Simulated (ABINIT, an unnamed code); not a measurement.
# Phonons of GeBr2 (Fm-3m) against volume

Aim: how the phonons of GeBr2 (Fm-3m) shift with volume.

Calculated with ABINIT 10.8.3; DFT LDA, scalar-relativistic, plane waves, HGH norm-conserving pseudopotentials.

The structure was built from a prototype and need not be the compound's stable phase.

## Step 1: The structure

The structure is cubic, space group Fm-3m (No. 225). The conventional cell has a = 6.778 Å, b = 6.778 Å, c = 6.778 Å, α = 90.00°, β = 90.00°, γ = 90.00°. Nearest to Ge lie 8 Br at 2.94 Å. Nearest to Br lie 4 Ge at 2.94 Å. Farther neighbours and most contacts between anions are not listed.

## Step 2: Relaxing the cell and atoms

The harmonic expansion needs vanishing forces, and a free crystal bears no stress, so cell and atoms are brought to rest. Stress is more sensitive to the basis than forces are: the last 3 Ha under the cutoff are smoothed with ecutsm, and the cutoff is raised above that of the later runs.

The starting cell comes from a relaxation made beforehand in the unnamed code (LDA, PseudoDojo NC).

Input file relax.abi:

```
# relaxation
ionmov 2
optcell 2
dilatmx 1.08
ntime 40
tolmxf 1.0d-05
tolvrs 1.0d-14
prtwf 0
prtden 0
chksymtnons 0

# basis, mesh and filling
ecut 26.0
ecutsm 3.0
ixc 7
ngkpt 6 6 6
nshiftk 1
shiftk 0.0 0.0 0.0
istwfk *1
occopt 1
nband 9
nstep 100
diemac 9.0
prtebands 0
prtgsr 0
useylm 1

# cell and atoms
acell 9.057328537 9.057328537 9.057328537
rprim 
    0.0 0.7071067812 0.7071067812
    0.7071067812 0.0 0.7071067812
    0.7071067812 0.7071067812 0.0
ntypat 2
znucl 32 35
natom 3
typat 1 2 2
xred 
    0.0 0.0 0.0
    0.25 0.25 0.25
    0.75 0.75 0.75
pp_dirpath "./pseudo"
pseudos "Ge.hgh, Br.hgh"
```

Run with:

```
$ OMP_NUM_THREADS=1 mpirun -n 4 abinit relax.abi > relax.log
```

Numbers of over 12 decimals in the logs are rounded to 6 here.

relax.abo, the main output file:

```text
[banners, grids, parts of the stress and lines that vanish by symmetry left out]
- input  file    -> relax.abi
- output file    -> relax.abo
- root for input  files -> relaxi
[...]
Symmetries : space group Fm -3 m (#225); Bravais cF (face-center cubic)
[...]
mpw =        4279          nfft =      110592          nkpt =          16
[...]
== DATASET  1 ==================================================================
[...]
cutoff_energies: {ecut:  26.0, pawecutdg:  -1.0, }
[...]
Exchange-correlation functional for the present dataset will be:
  LDA: Perdew-Wang 92 LSD fit to Ceperley-Alder data - ixc=7
[...]
ETOT  1  -30.706937732687    -3.071E+01 7.049E-02 2.241E+03
 ETOT  2  -30.956598103207    -2.497E-01 3.976E-05 2.314E+02
 ETOT  3  -30.990721222045    -3.412E-02 5.392E-04 1.227E+01
 ETOT  4  -30.992012272076    -1.291E-03 4.411E-05 1.100E+00
 ETOT  5  -30.992129231767    -1.170E-04 1.263E-06 8.530E-02
[...]
At SCF step   11       vres2   =  2.53E-15 < tolvrs=  1.00E-14 =>converged.
[...]
sigma(1 1)=  1.28415885E-06  sigma(3 2)=  0.00000000E+00
  sigma(2 2)=  1.28415885E-06  sigma(3 1)=  0.00000000E+00
  sigma(3 3)=  1.28415885E-06  sigma(2 1)=  0.00000000E+00
[...]
convergence: {deltae:  1.123E-12, res2:  2.534E-15, residm:  1.958E-17, diffor: null, }
etotal    :  -3.09921377E+01
[...]
ETOT  1  -30.992137766181    -3.099E+01 7.507E-09 1.811E-04
[...]
At SCF step    7       vres2   =  4.70E-15 < tolvrs=  1.00E-14 =>converged.
[...]
sigma(1 1)=  1.09825050E-06  sigma(3 2)=  0.00000000E+00
  sigma(2 2)=  1.09825050E-06  sigma(3 1)=  0.00000000E+00
  sigma(3 3)=  1.09825050E-06  sigma(2 1)=  0.00000000E+00
[...]
convergence: {deltae: -3.801E-13, res2:  4.705E-15, residm:  3.219E-19, diffor: null, }
etotal    :  -3.09921378E+01
[...]
ETOT  1  -30.992137249157    -3.099E+01 2.139E-10 6.300E-03
[...]
ETOT  7  -30.992137983776     1.528E-12 1.252E-17 1.724E-13
 ETOT  8  -30.992137983776    -7.283E-13 2.777E-19 5.363E-16
 At SCF step    8       vres2   =  5.36E-16 < tolvrs=  1.00E-14 =>converged.
[...]
sigma(1 1)= -2.23757911E-09  sigma(3 2)=  0.00000000E+00
  sigma(2 2)= -2.23757911E-09  sigma(3 1)=  0.00000000E+00
  sigma(3 3)= -2.23757911E-09  sigma(2 1)=  0.00000000E+00
[...]
convergence: {deltae: -7.283E-13, res2:  5.363E-16, residm:  2.777E-19, diffor: null, }
etotal    :  -3.09921380E+01
[...]
At Broyd/MD step   3, gradients are converged :
[...]
sigma(1 1)= -2.23757911E-09  sigma(3 2)=  0.00000000E+00
  sigma(2 2)= -2.23757911E-09  sigma(3 1)=  0.00000000E+00
  sigma(3 3)= -2.23757911E-09  sigma(2 1)=  0.00000000E+00
[...]
- sigma(1 1)= -6.58318501E-05  sigma(3 2)=  0.00000000E+00
- sigma(2 2)= -6.58318501E-05  sigma(3 1)=  0.00000000E+00
- sigma(3 3)= -6.58318501E-05  sigma(2 1)=  0.00000000E+00
[...]
fcart     -0.0000000000E+00 -0.0000000000E+00 -0.0000000000E+00
           strten     -2.2375791053E-09 -2.2375791059E-09 -2.2375791053E-09
================================================================================

[key lines of the parts left out:]
pressure_GPa:   6.5832E-05
Total energy (etotal) [Ha]= -3.09921379837763E+01
```

Wall time 10 s (4 MPI ranks of AMD EPYC 9R45, shared host).

Little changed from the start: no atom moved by 0.005 Å and no cell edge by 0.1 %.

Numbers from this step:

```yaml
volume_per_atom: 25.93 Å³
pressure: 6.58e-5 GPa
```

## Step 3: Ground state

The response is built on these wavefunctions, so the potential is converged far more tightly than an energy would need.

Input file gs.abi:

```
# ground state
tolvrs 1.0d-16
prtden 1
prtwf 1

# basis, mesh and filling
ecut 20.0
ixc 7
ngkpt 6 6 6
nshiftk 1
shiftk 0.0 0.0 0.0
istwfk *1
occopt 1
nband 9
nstep 100
diemac 9.0
prtebands 0
prtgsr 0
useylm 1

# cell and atoms
acell 9.054919943 9.054919943 9.054919943
rprim 
    0.0 0.7071067812 0.7071067812
    0.7071067812 0.0 0.7071067812
    0.7071067812 0.7071067812 0.0
ntypat 2
znucl 32 35
natom 3
typat 1 2 2
xred 
    0.0 0.0 0.0
    0.25 0.25 0.25
    0.75 0.75 0.75
pp_dirpath "./pseudo"
pseudos "Ge.hgh, Br.hgh"
```

Run with:

```
$ OMP_NUM_THREADS=1 mpirun -n 4 abinit gs.abi > gs.log
```

gs.abo, the main output file:

```text
[banners, grids, parts of the stress and lines that vanish by symmetry left out]
- input  file    -> gs.abi
- output file    -> gs.abo
- root for input  files -> gsi
[...]
Symmetries : space group Fm -3 m (#225); Bravais cF (face-center cubic)
[...]
mpw =        2272          nfft =       64000          nkpt =          16
[...]
== DATASET  1 ==================================================================
[...]
cutoff_energies: {ecut:  20.0, pawecutdg:  -1.0, }
[...]
Exchange-correlation functional for the present dataset will be:
  LDA: Perdew-Wang 92 LSD fit to Ceperley-Alder data - ixc=7
[...]
ETOT  1  -30.713306188007    -3.071E+01 4.478E-02 1.279E+03
 ETOT  2  -30.949472970215    -2.362E-01 3.251E-05 1.299E+02
 ETOT  3  -30.982435086470    -3.296E-02 5.255E-04 7.006E+00
 ETOT  4  -30.983701629532    -1.267E-03 4.331E-05 6.520E-01
 ETOT  5  -30.983822695809    -1.211E-04 1.308E-06 4.750E-02
[...]
ETOT 11  -30.983830903860    -6.466E-13 1.146E-17 4.699E-15
 ETOT 12  -30.983830903860    -6.395E-14 5.327E-19 7.276E-17
 At SCF step   12       vres2   =  7.28E-17 < tolvrs=  1.00E-16 =>converged.
[...]
sigma(1 1)=  7.73760185E-05  sigma(3 2)=  0.00000000E+00
  sigma(2 2)=  7.73760185E-05  sigma(3 1)=  0.00000000E+00
  sigma(3 3)=  7.73760185E-05  sigma(2 1)=  0.00000000E+00
[...]
convergence: {deltae: -6.395E-14, res2:  7.276E-17, residm:  5.327E-19, diffor: null, }
etotal    :  -3.09838309E+01
[...]
sigma(1 1)=  7.73760185E-05  sigma(3 2)=  0.00000000E+00
  sigma(2 2)=  7.73760185E-05  sigma(3 1)=  0.00000000E+00
  sigma(3 3)=  7.73760185E-05  sigma(2 1)=  0.00000000E+00
[...]
- sigma(1 1)=  2.27648106E+00  sigma(3 2)=  0.00000000E+00
- sigma(2 2)=  2.27648106E+00  sigma(3 1)=  0.00000000E+00
- sigma(3 3)=  2.27648106E+00  sigma(2 1)=  0.00000000E+00
[...]
fcart     -0.0000000000E+00 -0.0000000000E+00 -0.0000000000E+00
           strten      7.7376018461E-05  7.7376018461E-05  7.7376018461E-05
================================================================================

[key lines of the parts left out:]
pressure_GPa:  -2.2765E+00
```

It took 2.9 s on 4 MPI ranks.

This step gave:

```
pressure : -2.276 GPa
```

The cell stands at -2.3 GPa: the relaxation ran with a smoothed and higher cutoff, and the difference is a stress of the finite basis.

## Step 4: The gap at rest

Empty bands on the ground state's density check that the gap assumed so far is there in this cell.

Input file gap.abi:

```
# empty bands on the ground state's density
iscf -2
getden_filepath "gso_DEN"
tolwfr 1.0d-12
nbdbuf 2
prtwf 0

# basis, mesh and filling
ecut 20.0
ixc 7
ngkpt 6 6 6
nshiftk 1
shiftk 0.0 0.0 0.0
istwfk *1
occopt 1
nband 13
nstep 100
diemac 9.0
prtebands 0
prtgsr 0
useylm 1

# cell and atoms
acell 9.054919943 9.054919943 9.054919943
rprim 
    0.0 0.7071067812 0.7071067812
    0.7071067812 0.0 0.7071067812
    0.7071067812 0.7071067812 0.0
ntypat 2
znucl 32 35
natom 3
typat 1 2 2
xred 
    0.0 0.0 0.0
    0.25 0.25 0.25
    0.75 0.75 0.75
pp_dirpath "./pseudo"
pseudos "Ge.hgh, Br.hgh"
```

Run with:

```
$ OMP_NUM_THREADS=1 mpirun -n 4 abinit gap.abi > gap.log
```

gap.abo, the main output file:

```text
[banners, grids, parts of the stress and lines that vanish by symmetry left out]
- input  file    -> gap.abi
- output file    -> gap.abo
- root for input  files -> gapi
[...]
Symmetries : space group Fm -3 m (#225); Bravais cF (face-center cubic)
[...]
mpw =        2272          nfft =       64000          nkpt =          16
[...]
== DATASET  1 ==================================================================
[...]
cutoff_energies: {ecut:  20.0, pawecutdg:  -1.0, }
[...]
Exchange-correlation functional for the present dataset will be:
  LDA: Perdew-Wang 92 LSD fit to Ceperley-Alder data - ixc=7
[...]
-outvars: echo values of variables after computation
            acell      9.0549199430E+00  9.0549199430E+00  9.0549199430E+00 Bohr
================================================================================
```

Elapsed: 1.8 s, on 4 MPI ranks; 6.3 s of CPU time.

This step gave:

| Quantity | Value |
| --- | --- |
| gap on the k-mesh | 1.624 eV |

In this cell the gap on the mesh is 1.6 eV, indirect (smallest direct 2.0 eV), so fixed occupations hold.

## Step 5: Zone-centre response

The derivative of the wavefunctions by k comes first, since the response to a field is built on it; then the field and the displacements that symmetry doesn't supply are solved at q = 0.

It reads the wavefunctions written in step 3.

Input file dfpt_gamma.abi:

```
ndtset 2

# common to the responses
getwfk_filepath "gso_WFK"
kptopt 2
nqpt 1
qpt 0.0 0.0 0.0
asr 0
chneut 0

# d/dk
rfelfd1 2
rfdir1 1 1 1
iscf1 -3
tolwfr1 1.0d-20

# displacements, field
rfphon2 1
rfatpol2 1 3
rfdir2 1 1 1
rfelfd2 3
getddk2 1
tolvrs2 1.0d-10
prtwf2 0

# basis, mesh and filling
ecut 20.0
ixc 7
ngkpt 6 6 6
nshiftk 1
shiftk 0.0 0.0 0.0
istwfk *1
occopt 1
nband 9
nstep 100
diemac 9.0
prtebands 0
prtgsr 0
useylm 1

# cell and atoms
acell 9.054919943 9.054919943 9.054919943
rprim 
    0.0 0.7071067812 0.7071067812
    0.7071067812 0.0 0.7071067812
    0.7071067812 0.7071067812 0.0
ntypat 2
znucl 32 35
natom 3
typat 1 2 2
xred 
    0.0 0.0 0.0
    0.25 0.25 0.25
    0.75 0.75 0.75
pp_dirpath "./pseudo"
pseudos "Ge.hgh, Br.hgh"
```

Run with:

```
$ OMP_NUM_THREADS=1 mpirun -n 4 abinit dfpt_gamma.abi > dfpt_gamma.log
```

dfpt_gamma.abo, the main output file:

```text
[banners, grids, parts of the stress and lines that vanish by symmetry left out]
- input  file    -> dfpt_gamma.abi
- output file    -> dfpt_gamma.abo
- root for input  files -> dfpt_gammai
[...]
DATASET    1 : space group Fm -3 m (#225); Bravais cF (face-center cubic)
[...]
nfft =       64000          nkpt =         112
[...]
DATASET    2 : space group Fm -3 m (#225); Bravais cF (face-center cubic)
[...]
nfft =       64000          nkpt =         112
[...]
== DATASET  1 ==================================================================
[...]
cutoff_energies: {ecut:  20.0, pawecutdg:  -1.0, }
[...]
Exchange-correlation functional for the present dataset will be:
  LDA: Perdew-Wang 92 LSD fit to Ceperley-Alder data - ixc=7
[...]
- 35.00000   7.00000     10605                znucl, zion, pspdat
[...]
Perturbation : derivative vs k along direction   1
[...]
-ETOT  1  -13.412996733737     -1.341E+01 9.587E-02 0.000E+00
 ETOT  2  -13.434512808316     -2.152E-02 6.585E-04 0.000E+00
 ETOT  3  -13.434642992476     -1.302E-04 1.160E-05 0.000E+00
 ETOT  4  -13.434644459702     -1.467E-06 2.068E-07 0.000E+00
 ETOT  5  -13.434644482989     -2.329E-08 6.000E-09 0.000E+00
[...]
At SCF step   13   max residual=  9.97E-21 < tolwfr=  1.00E-20 =>converged.
[...]
Perturbation : derivative vs k along direction   2
[...]
-ETOT  1  -13.412998229237     -1.341E+01 9.587E-02 0.000E+00
[...]
At SCF step   13   max residual=  9.97E-21 < tolwfr=  1.00E-20 =>converged.
[...]
Perturbation : derivative vs k along direction   3
[...]
-ETOT  1  -13.412996733158     -1.341E+01 9.587E-02 0.000E+00
[...]
At SCF step   13   max residual=  9.98E-21 < tolwfr=  1.00E-20 =>converged.
[...]
1        1       2.7452603422    0.0000000000
     1        2       1.3726301711    0.0000000000
     1        3       1.3726301711    0.0000000000
     2        1       1.3726301711    0.0000000000
     2        2       2.7452603422   -0.0000000000
     2        3       1.3726301711   -0.0000000000
     3        1       1.3726301711    0.0000000000
     3        2       1.3726301711   -0.0000000000
     3        3       2.7452603422    0.0000000000
[...]
== DATASET  2 ==================================================================
[...]
cutoff_energies: {ecut:  20.0, pawecutdg:  -1.0, }
[...]
Exchange-correlation functional for the present dataset will be:
  LDA: Perdew-Wang 92 LSD fit to Ceperley-Alder data - ixc=7
[...]
Perturbation : displacement of atom   1   along direction   1
[...]
-ETOT  1   19.045714591979     -1.243E+02 8.106E-01 5.918E+04
[...]
At SCF step   10       vres2   =  1.51E-12 < tolvrs=  1.00E-10 =>converged.
[...]
Perturbation : displacement of atom   2   along direction   1
[...]
-ETOT  1   269.69289329452     -4.336E+02 1.809E+00 7.416E+05
[...]
At SCF step   12       vres2   =  5.97E-11 < tolvrs=  1.00E-10 =>converged.
[...]
Perturbation : homogeneous electric field along direction   1
[...]
-ETOT  1  -205.39321821246     -2.054E+02 1.370E+00 3.695E+04
[...]
ETOT 10  -220.75656281272     -1.137E-13 3.672E-14 1.291E-10
 ETOT 11  -220.75656281273     -1.023E-12 7.337E-16 9.348E-13
 At SCF step   11       vres2   =  9.35E-13 < tolvrs=  1.00E-10 =>converged.
[...]
Dielectric tensor, in cartesian coordinates,
[...]
1    5   1    5         8.3164915357        -0.0000000000
   1    5   2    5        -0.0000000000        -0.0000000000
   1    5   3    5        -0.0000000000        -0.0000000000
   2    5   1    5        -0.0000000000        -0.0000000000
   2    5   2    5         8.3164915357        -0.0000000000
   2    5   3    5        -0.0000000000        -0.0000000000
   3    5   1    5        -0.0000000000        -0.0000000000
   3    5   2    5        -0.0000000000        -0.0000000000
   3    5   3    5         8.3164915357        -0.0000000000
  Effective charges, in cartesian coordinates,
[...]
1    1   1    5         4.3872735670         0.0000000000
   2    1   1    5         0.0000000000         0.0000000000
   3    1   1    5        -0.0000000000         0.0000000000
   1    2   1    5        -2.1987214300         0.0000000000
   2    2   1    5         0.0000000000         0.0000000000
[...]
Effective charges, in cartesian coordinates,
[...]
2    5   1    3         0.0000000000         0.0000000000
   3    5   1    3         0.0000000000         0.0000000000
   1    5   2    3         0.0000000000         0.0000000000
   2    5   2    3        -2.1987214813         0.0000000000
   3    5   2    3        -0.0000000000         0.0000000000
   1    5   3    3         0.0000000000         0.0000000000
   2    5   3    3        -0.0000000000         0.0000000000
   3    5   3    3        -2.1987214813         0.0000000000
  Phonon wavevector (reduced coordinates) :  0.00000  0.00000  0.00000
 Phonon energies in Hartree :
[...]
Phonon frequencies in cm-1    :
- -3.675685E+01 -3.675685E+01 -3.675685E+01  2.163415E+00  2.163415E+00
-  2.163415E+00  1.329727E+02  1.329727E+02  1.329727E+02
  Phonon at Gamma, with non-analyticity in the
[...]
Phonon energies in Hartree :
[...]
Phonon frequencies in cm-1    :
- -3.675685E+01 -3.675685E+01  2.161393E+00  2.163415E+00  2.163415E+00
-  1.329727E+02  1.329727E+02  1.329727E+02  1.673742E+02
  Phonon at Gamma, with non-analyticity in the
[...]
Phonon energies in Hartree :
[...]
Phonon frequencies in cm-1    :
- -3.675685E+01 -3.675685E+01  2.161393E+00  2.163415E+00  2.163415E+00
-  1.329727E+02  1.329727E+02  1.329727E+02  1.673742E+02
  Phonon at Gamma, with non-analyticity in the
[...]
Phonon energies in Hartree :
[...]
Phonon frequencies in cm-1    :
- -3.675685E+01 -3.675685E+01  2.161393E+00  2.163415E+00  2.163415E+00
-  1.329727E+02  1.329727E+02  1.329727E+02  1.673742E+02
[...]
fcart2     0.0000000000E+00  0.0000000000E+00  0.0000000000E+00
           strten2     0.0000000000E+00  0.0000000000E+00  0.0000000000E+00
================================================================================
```

Run time: 65 s. Hardware: 4 MPI ranks; 4.3 min of CPU time.

This step gave:

* miss of the charge sum rule: 0.01017 e
* largest acoustic frequency at the zone centre before the sum rule: 2.16 cm⁻¹
* highest optical zone-centre mode (no LO-TO term): 133.0 cm⁻¹
* lowest optical zone-centre mode: -36.76 cm⁻¹
* mean high-frequency dielectric constant: 8.316
* largest Born charge in size (third of the trace): 4.387 e

Born charge (rows field, columns displacement), before the sum rule (e), principal values of the symmetric part by kind of site:

```
atom  atoms with these values    low  middle   high   mean
 Ge1                        1   4.39    4.39   4.39   4.39
 Br2                        2  -2.20   -2.20  -2.20  -2.20
```

In full for Br2:

```
-2.20  0.00  0.00
 0.00 -2.20  0.00
 0.00  0.00 -2.20
```

High-frequency dielectric tensor:

```
8.32 0.00 0.00
0.00 8.32 0.00
0.00 0.00 8.32
```

The acoustic modes at Γ come out as far as 2.2 cm⁻¹ from zero, where they should vanish, a small numerical error; the Born charges miss their sum rule by 0.010 e, which is good. The lowest optical mode is imaginary, 37i cm⁻¹, an instability at this level and on this k mesh.

(Part 1 of 6 ends here.)

[Host names and launcher messages were left out of these logs when they were recorded.]

[Logs are printed without paths, hosts, clocks, repeated set-up lines and the standing remarks that a program may print on its own settings, such as how far it seeks lower states.]

[Hosts, paths, dates, database ids (printed as entryN), source tags and the programs' standing remarks are cut or masked in the printed files.]
